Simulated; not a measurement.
## 1T-ZrS2 under arsenene, AC: gap against displacement field D/eps0, fitted and tested on a withheld row

System: 1T-ZrS2 under arsenene, AC, 2 S, 1 Zr and 2 As in the cell. Cell as run: a = 3.563, b = 3.563, c = 45.194 Å, angles 90.0, 90.0, 120.0°, 5 atoms. From the study “The stack of 1T-ZrS2 under arsenene, shifted by two thirds of the diagonal between two gates”.

Method: plane-wave DFT, PBEsol-D3(BJ), built-in PAW; response to a displacement field between two gates. The program's warnings: xc potential rough in thin density. Spin-orbit coupling is left out.

The smaller of the gaps on the path and on the k-mesh, counted as 0 under 0.03 eV.

Computed values, one withheld:

| displacement field D/eps0 (V/nm) | gap (eV) |
| --- | --- |
| 0 | 0.4660 |
| 0.54285 | 0.4387 |
| 1.0857 | 0.4123 |
| 2.1714 | ? |
| 4.3428 | 0.2745 |

Choose a law, fit it, and give the withheld gap (displacement field D/eps0 = 2.1714 V/nm).

**Law.** A field shifts band edges to first order where they sit on different layers and to second order through mixing, so the gap is fitted as a parabola in the field. In symbols, E_g = c0 + c1 D + c2 D², with gap in eV.

**Fit.** Least squares on 4 rows gives c0 = 0.46601, c1 = -0.051245 and c2 = 0.0016455.

| displacement field D/eps0 (V/nm) | computed | fit | computed − fit |
| --- | --- | --- | --- |
| 0 | 0.4660 | 0.46601 | -0.00001 |
| 0.54285 | 0.4387 | 0.43868 | 0.00002 |
| 1.0857 | 0.4123 | 0.41231 | -0.00001 |
| 4.3428 | 0.2745 | 0.27450 | 0.00000 |

The linear term is -0.0512 eV per V/nm and the quadratic one 0.00165 eV per (V/nm)².

**Prediction.** At displacement field D/eps0 = 2.1714 V/nm the law predicts 0.36250 eV. The computed value is 0.3624 eV, 0.00010 below the prediction (under 0.1 % of it). The row lies between fitted rows, so this is an interpolation.

Wall times in the study that this comes from, which may hold more runs than are used here (PBEsol-D3(BJ), ZrAs2S2, 5 atoms, k-mesh 48×48×1, cutoff 420 eV), all on 8 threads of Arm Neoverse V2, shared host:

| run | runs | wall time |
| --- | --- | --- |
| SCF, bands and DOS | 3 | 73 to 77 s each |
| SCF and bands | 2 | 72 to 78 s each |

[Hosts, paths, dates, database ids (printed as entryN), source tags and the programs' standing remarks are cut or masked in the printed files.]

[Maps of the electrostatic potential energy from the program leave out the sawtooth potential of an applied field or a dipole correction, so their vacuum need not be flat; planar profiles and work functions include it.]
